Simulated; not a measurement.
# Calculated records

**KLaMg, from a guessed structure to a relaxed one**

It takes space group P6_3/mmc (No. 194, hexagonal). Conventional cell: a = 6.046 Å, b = 6.046 Å, c = 7.373 Å, α = 90.00°, β = 90.00°, γ = 120.00°. La has 2 La at 3.69 Å and 6 Mg at 3.95 Å and 6 K at 3.95 Å nearest. Nearest to K lie 5 Mg at 3.49 to 3.69 Å and 6 La at 3.95 Å. Nearest to Mg lie 5 K at 3.49 to 3.69 Å and 6 La at 3.95 Å. Farther neighbours are not listed.

* method: DFT, r2SCAN, plane-wave PAW, files of the set soft_1, scalar-relativistic, no spin, cell and ions relaxed at zero pressure; PAW set soft_1 (and 1 further level or step)
* program: unnamed code
* settings of one run: cutoff 500 eV, 6×6×3 k-mesh, Fermi-Dirac occupations, smearing width 0.05 eV, PAW set soft 1
* cost: 2 runs, 84 s in all on 4 threads of Intel Xeon Platinum 8223CL at 3.00GHz (Skylake/Cascade Lake), shared host (the runs of this entry)
* notes: Bands cross the Fermi level, so it is a metal or semimetal at this level. Spin-orbit coupling is left out, which can matter for elements this heavy.
* space group, relaxed: P6_3/mmc
* conventional cell: a = 6.046, b = 6.046, c = 7.373 Å; α = 90.0°, β = 90.0°, γ = 120.0°
* volume per atom: 38.90 Å³ (guess 37.82)

KLaMg relaxes to P6_3/mmc with a = 6.046, b = 6.046 and c = 7.373 Å. The guessed volume was 3 % too small.

[Hosts, paths, dates, database ids (printed as entryN), source tags and the programs' standing remarks are cut or masked in the printed files.]
